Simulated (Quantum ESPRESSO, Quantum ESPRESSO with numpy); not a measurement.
Entries from a set of simulations; values are calculated unless marked as measured.

```cif
data_becdo2
_symmetry_space_group_name_H-M 'P-4m2'
_symmetry_Int_Tables_number 115
_cell_length_a 3.0149
_cell_length_b 3.0149
_cell_length_c 4.8698
_cell_angle_alpha 90.000
_cell_angle_beta 90.000
_cell_angle_gamma 90.000
_cell_volume 44.27
loop_
_atom_site_label
_atom_site_type_symbol
_atom_site_symmetry_multiplicity
_atom_site_Wyckoff_symbol
_atom_site_fract_x
_atom_site_fract_y
_atom_site_fract_z
_atom_site_occupancy
Be1 Be 1 a 0.00000 0.00000 0.00000 1
Cd1 Cd 1 c 0.50000 0.50000 0.50000 1
O1 O 2 g 0.00000 0.50000 0.17134 1
_calc_subject 'BeCdO2 (invented, CuAu-ordered zincblende type): polar coupling, polarons and model mobilities'
_calc_method 'DFT PBE, scalar-relativistic, plane waves, GBRV ultrasoft pseudopotentials'
_calc_program 'Quantum ESPRESSO 7.5 and Quantum ESPRESSO with numpy post-processing'
_calc_settings_of_one_run 'cutoff 45 Ry, 8×8×6 k-mesh, fixed occupations, acoustic sum rule “simple”, q direction (0, 0, 1)'
_calc_notes 'The structure was built from a prototype and need not be the compound’s stable phase. The continuum model cannot tell whether a carrier traps itself on a few atoms, as holes do in many halides and oxides. Two models stand side by side: the polaron model dresses the carrier and counts polar modes alone, while the relaxation-time model keeps the bare mass and adds acoustic and impurity scattering, so their mobilities need not agree. Hellwarth’s formula also reads low where kT is well under the phonon energy, by about 3kT/2ħω. These are closed-form models on parabolic, isotropic bands, good for trends. They leave out intervalley, optical deformation and piezoelectric scattering, so where polar coupling is weak the mobilities can be several times too high, for holes up to ten times. Semilocal functionals usually give gaps that are too small, and light masses that are too light along with them. Spin–orbit coupling is left out, which can shift and split bands of the heavier elements. The structure was built on a prototype and is not known to exist; its stability against other structures was not tested.'
_calc_electron_polaron 'α = 0.643, binding 55.6 meV, Hellwarth mobility (polar modes) 425 cm²/Vs at 300 K'
_calc_hole_polaron 'α = 2.19, binding 193 meV, Hellwarth mobility (polar modes) 7.48 cm²/Vs at 300 K'
_calc_electron_mobility_model_300_k_1e17_cm_minus3 '1070 cm²/Vs'
_calc_hole_mobility_model_300_k_1e17_cm_minus3 '21.2 cm²/Vs'
_calc_electron_hydrogenic_level '16.5 meV, effective-mass donor or acceptor, conductivity mass and static constant'
_calc_electron_bohr_radius '32.7 Å'
_calc_froehlich_estimate_of_the_gap_shift '-241.9 meV, zero-point, weak-coupling estimate'
```

Measured cost of this study's runs, whether or not they are used above (PBE, BeCdO2, 4 atoms, cutoff 45 Ry), on shared hosts:

| program | run | k-mesh | dense mesh | hardware | runs | wall time |
| --- | --- | --- | --- | --- | --- | --- |
| Quantum ESPRESSO's pw.x | SCF | 6×6×4 | – | 4 MPI ranks of Arm Neoverse V2 | 1 | 5.1 s |
| Quantum ESPRESSO's pw.x | cell relaxation | 8×8×6 | – | 4 MPI ranks of Arm Neoverse V2 | 1 | 85 s |
| Quantum ESPRESSO's pw.x | SCF | 8×8×6 | – | 4 MPI ranks of Arm Neoverse V2 | 1 | 8.2 s |
| Quantum ESPRESSO's pw.x | states at fixed density | 18×18×10 | 18×18×10 | 4 MPI ranks of Arm Neoverse V2 | 1 | 31 s |
| Quantum ESPRESSO's pw.x | bands at fixed density | – | – | 4 MPI ranks of Arm Neoverse V2 | 10 | 1.4 to 16 s each |
| Quantum ESPRESSO's pw.x | relaxation of atoms | 6×6×4 | – | 4 MPI ranks of Arm Neoverse V2 | 6 | 11 to 17 s each |
| Quantum ESPRESSO's ph.x | phonons by linear response | 8×8×6 | – | 4 MPI ranks of Arm Neoverse V2 | 1 | 5 min |
| Quantum ESPRESSO's dynmat.x | zone-centre modes, IR and Raman | 8×8×6 | – | 1 thread of Arm Neoverse V2 | 3 | 0.46 to 0.47 s each |

Each time is that of one step. Some steps read the files of earlier runs, which need not all be listed here.

[Launcher and loader lines and one remark on files are left out of these logs.]

[Logs are printed without paths, hosts, clocks, repeated set-up lines and the standing remarks that a program may print on its own settings, such as how far it seeks lower states.]

[Hosts, paths, dates, database ids (printed as entryN), source tags and the programs' standing remarks are cut or masked in the printed files.]
